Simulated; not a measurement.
# 4-layer 1T-CoClBr (AA) in a perpendicular field, part 3 of 5

What dipole does a perpendicular field induce in the 4-layer 1T-CoClBr (AA), and does the gap follow? A positive field points along +c.

Plane-wave DFT, PBE+U-D3(BJ), built-in PAW.

So far, gap along the path (eV): step 3 (atoms held, field 0) 1.46.

In doubt: warnings of the run leave room for a lower electronic state, so energies may not be the lowest and differences between runs may mislead.

## 4. Atoms held, field 0.1 V/Å

The input, input.yaml:

```yaml
crystal:
  lattice:
    - [3.6572723606, 0.0, 0.0]
    - [-1.8286361803, 3.1672907729, 0.0]
    - [0.0, 0.0, 38.5723846253]
  atoms:
    - { symbol: Br, position: [0.6666666667, 0.3333333333, 0.2333275499], spin: 0.14 }
    - { symbol: Co, position: [0.0, 0.0, 0.2721195726], spin: 2.59 }
    - { symbol: Cl, position: [0.3333333333, 0.6666666667, 0.3051780353], spin: 0.12 }
    - { symbol: Br, position: [0.6666666667, 0.3333333333, 0.38728762], spin: 0.14 }
    - { symbol: Co, position: [0.0, 0.0, 0.4259296931], spin: 2.59 }
    - { symbol: Cl, position: [0.3333333333, 0.6666666667, 0.4589790242], spin: 0.12 }
    - { symbol: Br, position: [0.6666666667, 0.3333333333, 0.540935165], spin: 0.14 }
    - { symbol: Co, position: [0.0, 0.0, 0.579569276], spin: 2.59 }
    - { symbol: Cl, position: [0.3333333333, 0.6666666667, 0.612624262], spin: 0.12 }
    - { symbol: Br, position: [0.6666666667, 0.3333333333, 0.6947594294], spin: 0.14 }
    - { symbol: Co, position: [0.0, 0.0, 0.7334092333], spin: 2.59 }
    - { symbol: Cl, position: [0.3333333333, 0.6666666667, 0.7666724501], spin: 0.12 }
magnetization:
  spin_polarized: true
kpoints:
  mp_grid: { grid: [18, 18, 1] }
  band_path:
    path: [[0, 0, 0], [0.5, 0, 0], [0.33333333, 0.33333333, 0], [0, 0, 0]]
    npoints: 16
hamiltonian:
  xc: pbe
  dispersion: d3bj
  hubbard: { sites: [{ species: Co, l: d, u_eff: 3.0 }] }
scf:
  occupations: { method: fermi_dirac, width: 0.05 }
  convergence: { dr2_threshold: 1.0e-10 }
efield:
  axis: 3
  dipole_correction: true
  ramp_position: 0.9668
  ramp_width: 0.0617
  amplitude: 0.1
output:
  write_potential: true
  write_density: true
  volumetric_format: npy
```

Launch:

```sh
$ dft run input.yaml --threads 8 --pin off --max-ram 12288MiB --backend cpu --events-out ev --progress --plain --runs-dir out
```

Numbers of over 12 decimals in the logs are rounded to 6 here.

What it wrote:

```text
[...]
Crystal: 12 atoms, lattice volume = 446.809 Å³
Basis set: ecut = 420 eV, 8637 PW (Γ)
Bands: 82, of which v1, the nominal top of the filled ones, is band 62 counted from 1 (61 counted from 0)
Symmetry: 6 space group operations
k-points: 37 of 324 (time reversal used)
[...]
Starting moments: Σ|m| = 11.4 μB on 12 of 12 sites
[...]
k-point 1 ↑: bands = [... 58 lower, -0.3455, -0.3121, -0.2814, -0.1749, 0.0430, 0.1461, 0.3856, 0.4887, ... 16 higher]
  k-point 2 ↑: bands = [... 58 lower, -0.5927, -0.4054, -0.2992, -0.2423, -0.2227, 0.0853, 0.0994, 0.4273, ... 16 higher]
  k-point 36 ↓: bands = [... 58 lower, 2.2919, 2.4327, 2.4928, 2.6380, 2.7783, 2.8488, 2.9817, 3.1221, ... 16 higher]
Occupation matrices written to <dir>
[key lines of the parts left out:]
SCF converged after 70 iterations
Magnetization: 12.0000 μB (68.0000 up, 56.0000 down)
Free energy (F): -35960.724931 eV
Fermi energy:    1.282758 eV
Dipole field:    D = 0.026070 V/Å  (p = 0.064373 e·Å, saw-weighted, corrected)
```

It took 7.6 min on 8 threads of Arm Neoverse V2, shared host; peak memory 5.1 GiB; 59 min of CPU time.

The dipole is 0.0644 e·Å, 0.108 e·Å from its value without field, and the gap 0.959 eV.

## 5. Atoms held, field -0.1 V/Å

input.yaml, as its differences from that of step 4:

```diff
@@ -37,3 +37,3 @@
   ramp_width: 0.0617
-  amplitude: 0.1
+  amplitude: -0.1
 output:
```

What it wrote:

```text
[...]
Crystal: 12 atoms, lattice volume = 446.809 Å³
Basis set: ecut = 420 eV, 8637 PW (Γ)
Bands: 82, of which v1, the nominal top of the filled ones, is band 62 counted from 1 (61 counted from 0)
Symmetry: 6 space group operations
k-points: 37 of 324 (time reversal used)
[...]
Starting moments: Σ|m| = 11.4 μB on 12 of 12 sites
[...]
k-point 1 ↑: bands = [... 58 lower, -0.8006, -0.5440, 0.2145, 0.2352, 0.2590, 0.2769, 0.3157, 0.3396, ... 16 higher]
  k-point 2 ↑: bands = [... 58 lower, -0.7589, -0.5434, -0.0738, -0.0638, -0.0557, -0.0454, 0.2627, 0.2904, ... 16 higher]
  k-point 36 ↓: bands = [... 58 lower, 2.3324, 2.3359, 2.7457, 2.7879, 2.8394, 2.8581, 2.8818, 2.9174, ... 16 higher]
Occupation matrices written to <dir>
[key lines of the parts left out:]
SCF converged after 2 iterations
Magnetization: 12.0000 μB (68.0000 up, 56.0000 down)
Free energy (F): -35960.733647 eV
Fermi energy:    1.297456 eV
Dipole field:    D = -0.061345 V/Å  (p = -0.151474 e·Å, saw-weighted, corrected)
```

It took 16 min on 8 threads; peak memory 6 GiB.

The dipole is -0.151 e·Å, -0.108 e·Å from its value without field, and the gap 1.917 eV.

## 6. Atoms held, field 0.2 V/Å

input.yaml, as its differences from that of step 5:

```diff
@@ -37,3 +37,3 @@
   ramp_width: 0.0617
-  amplitude: -0.1
+  amplitude: 0.2
 output:
```

What it wrote:

```text
[...]
Crystal: 12 atoms, lattice volume = 446.809 Å³
Basis set: ecut = 420 eV, 8637 PW (Γ)
Bands: 82, of which v1, the nominal top of the filled ones, is band 62 counted from 1 (61 counted from 0)
Symmetry: 6 space group operations
k-points: 37 of 324 (time reversal used)
[...]
Starting moments: Σ|m| = 11.4 μB on 12 of 12 sites
[...]
k-point 1 ↑: bands = [... 58 lower, -0.4191, -0.1764, -0.1305, -0.1016, -0.0455, 0.0572, 0.4502, 0.5533, ... 16 higher]
  k-point 2 ↑: bands = [... 58 lower, -0.4663, -0.3820, -0.3475, -0.1621, -0.0968, 0.0110, 0.1531, 0.5071, ... 16 higher]
  k-point 36 ↓: bands = [... 58 lower, 2.0717, 2.2045, 2.5599, 2.5683, 2.7000, 3.0569, 3.0797, 3.1970, ... 16 higher]
Occupation matrices written to <dir>
[key lines of the parts left out:]
SCF converged after 77 iterations
Magnetization: 11.9986 μB (67.9993 up, 56.0007 down)
Free energy (F): -35960.736852 eV
Fermi energy:    1.275377 eV
Dipole field:    D = 0.071232 V/Å  (p = 0.175887 e·Å, saw-weighted, corrected)
```

Run time: 9.8 min. Hardware: 8 threads; peak memory 5.1 GiB; 75 min of CPU time.

The dipole is 0.176 e·Å, 0.219 e·Å from its value without field, and the gap 0.506 eV.

## 7. Single point, field -0.2 V/Å

input.yaml, as its differences from that of step 6:

```diff
@@ -37,3 +37,3 @@
   ramp_width: 0.0617
-  amplitude: 0.2
+  amplitude: -0.2
 output:
```

What it wrote:

```text
[...]
Crystal: 12 atoms, lattice volume = 446.809 Å³
Basis set: ecut = 420 eV, 8637 PW (Γ)
Bands: 82, of which v1, the nominal top of the filled ones, is band 62 counted from 1 (61 counted from 0)
Symmetry: 6 space group operations
k-points: 37 of 324 (time reversal used)
[...]
Starting moments: Σ|m| = 11.4 μB on 12 of 12 sites
[...]
k-point 1 ↑: bands = [... 58 lower, -0.6613, -0.4738, -0.0070, 0.0950, 0.1658, 0.2680, 0.3404, 0.4435, ... 16 higher]
  k-point 2 ↑: bands = [... 58 lower, -0.7188, -0.4795, -0.3005, -0.1274, 0.0416, 0.0463, 0.2134, 0.2199, ... 16 higher]
  k-point 36 ↓: bands = [... 58 lower, 2.4092, 2.5467, 2.5942, 2.6732, 2.7236, 2.8632, 2.8987, 3.0411, ... 16 higher]
Occupation matrices written to <dir>
[key lines of the parts left out:]
SCF converged after 55 iterations
Magnetization: 12.0000 μB (68.0000 up, 56.0000 down)
Free energy (F): -35960.754188 eV
Fermi energy:    1.312452 eV
Dipole field:    D = -0.105027 V/Å  (p = -0.259334 e·Å, saw-weighted, corrected)
```

The job ended after 7 min (8 threads; peak memory 5.1 GiB; 54 min of CPU time).

The dipole is -0.259 e·Å, -0.216 e·Å from its value without field, and the gap 1.407 eV.

## 8. Single point, field 0.35 V/Å

input.yaml, as its differences from that of step 7:

```diff
@@ -35,6 +35,8 @@
   dipole_correction: true
-  ramp_position: 0.9668
-  ramp_width: 0.0617
-  amplitude: -0.2
+  ramp_position: 0.9516
+  ramp_width: 0.0921
+  amplitude: 0.35
 output:
+  dos: { projected: true, e_range: [-6, 5] }
+  bader: true
   write_potential: true
@@ -42 +44,2 @@
   volumetric_format: npy
+  elf: true
```

What it wrote:

```text
[...]
Crystal: 12 atoms, lattice volume = 446.809 Å³
Basis set: ecut = 420 eV, 8637 PW (Γ)
Bands: 82, of which v1, the nominal top of the filled ones, is band 62 counted from 1 (61 counted from 0)
Symmetry: 6 space group operations
k-points: 37 of 324 (time reversal used)
[...]
Starting moments: Σ|m| = 11.4 μB on 12 of 12 sites
[...]
4     Co      1.0952     0.0056     2.6376
     5     Cl     -0.5907     0.0028     0.1664
     6     Br     -0.5045     0.0029     0.1959
     7     Co      1.0952     0.0056     2.6376
     8     Cl     -0.5906     0.0028     0.1664
     9     Br     -0.5026     0.0028     0.1883
    10     Co      1.0972     0.0056     2.6385
    11     Cl     -0.5812     0.0028     0.1649
  estimated error of the sums over rays = 4.7e-4 e
[key lines of the parts left out:]
SCF converged after 92 iterations
Magnetization: 11.9849 μB (67.9925 up, 56.0075 down)
Free energy (F): -35960.777692 eV
Fermi energy:    1.259112 eV
Dipole field:    D = 0.150901 V/Å  (p = 0.372609 e·Å, saw-weighted, corrected)
```

It took 12 min on 8 threads; peak memory 5.1 GiB.

The dipole is 0.373 e·Å, 0.416 e·Å from its value without field, and the gap 0.263 eV.

## 9. Response, atoms held

This step: plane-wave DFT, PBE+U-D3(BJ), built-in PAW; response to a field along the normal, atoms held.

The dipoles give the slope, and the difference of two potentials shows where the field is screened.

This step gave:

| Property | Result |
| --- | --- |
| equivalent conductor thickness p/(ε₀AE) | 16.86 Å |
| distance between the outer atoms | 20.57 Å |

Table of dipole of the cell by applied field:

| applied field (V/Å) | dipole of the cell (e·Å) |
| --- | --- |
| -0.200 | -0.259 |
| -0.100 | -0.151 |
| 0.000 | -0.0436 |
| 0.100 | 0.0644 |
| 0.200 | 0.176 |
| 0.350 | 0.373 |

The total moment stays at 12.0 μB for applied field from -0.2 to 0.35 V/Å.

Local field over the applied field, running mean. From the potentials at -0.1 and 0.1 V/Å; running mean over 2.5 Å. The local field over applied field by z:

```
z (Å)  local field over applied field
    5                           0.998
    6                           0.976
    7                           0.833
    8                           0.508
    9                           0.213
   10                           0.142
   11                           0.179
   12                           0.322
   13                           0.484
   14                           0.416
   15                           0.200
   16                           0.141
   17                           0.184
   18                           0.335
   19                           0.486
   20                           0.400
   21                           0.190
   22                           0.141
   23                           0.191
   24                           0.350
   25                           0.491
   26                           0.386
   27                           0.182
   28                           0.143
   29                           0.199
   30                           0.396
   31                           0.719
   32                           0.945
   33                           0.994
   34                           1.000
```

The induced electron density oscillates, so the rows of the table below give means over windows of 2.86 Å about each position, cut where the curve ends. Its maxima inside the range that stand out by 2 % of the span (Å: e/Å³ per V/Å): 8.0: 0.00363, 10.9: 0.00101, 14.0: 0.00320, 16.9: 0.00104, 20.0: 0.00322, 22.9: 1.0e-3, 25.9: 0.00321, 28.7: 0.00109. Its minima: 10.0: -0.00133, 12.6: -0.00306, 15.9: -0.00129, 18.4: -0.00303, 21.9: -0.00129, 24.4: -0.00306, 27.7: -0.00131, 30.4: -0.00353.

Electrons, planar mean, per unit field. Table of induced electron density by z; means over each step:

| z (Å) | induced electron density (e/Å³ per V/Å) |
| --- | --- |
| 5.43 | 1.1e-4 |
| 8.29 | 0.00165 |
| 11.15 | -7.5e-4 |
| 14.01 | 7.9e-4 |
| 16.87 | -5.7e-4 |
| 19.73 | 5.7e-4 |
| 22.59 | -3.9e-4 |
| 25.45 | 3.5e-4 |
| 28.31 | -2.1e-4 |
| 31.17 | -0.00153 |
| 34.03 | -1.5e-5 |

By hand: between -0.1 and 0.1 V/Å the dipole changes by 0.2158 e·Å, a slope of 1.079 e·Å²/V. A perfect conductor of thickness t has p = ε₀AEt, so t = 180.95 × 1.079 / 11.584 = 16.86 Å (e/ε₀ = 180.95 V·Å, A in Å²).

The induced dipole is that of a conductor 16.86 Å thick.

(Continued in part 4 of 5.)

[Logs are printed without paths, hosts, clocks, repeated set-up lines and the standing remarks that a program may print on its own settings, such as how far it seeks lower states.]

[Hosts, paths, dates, database ids (printed as entryN), source tags and the programs' standing remarks are cut or masked in the printed files.]

[Maps of the electrostatic potential energy from the program leave out the sawtooth potential of an applied field or a dipole correction, so their vacuum need not be flat; planar profiles and work functions include it.]
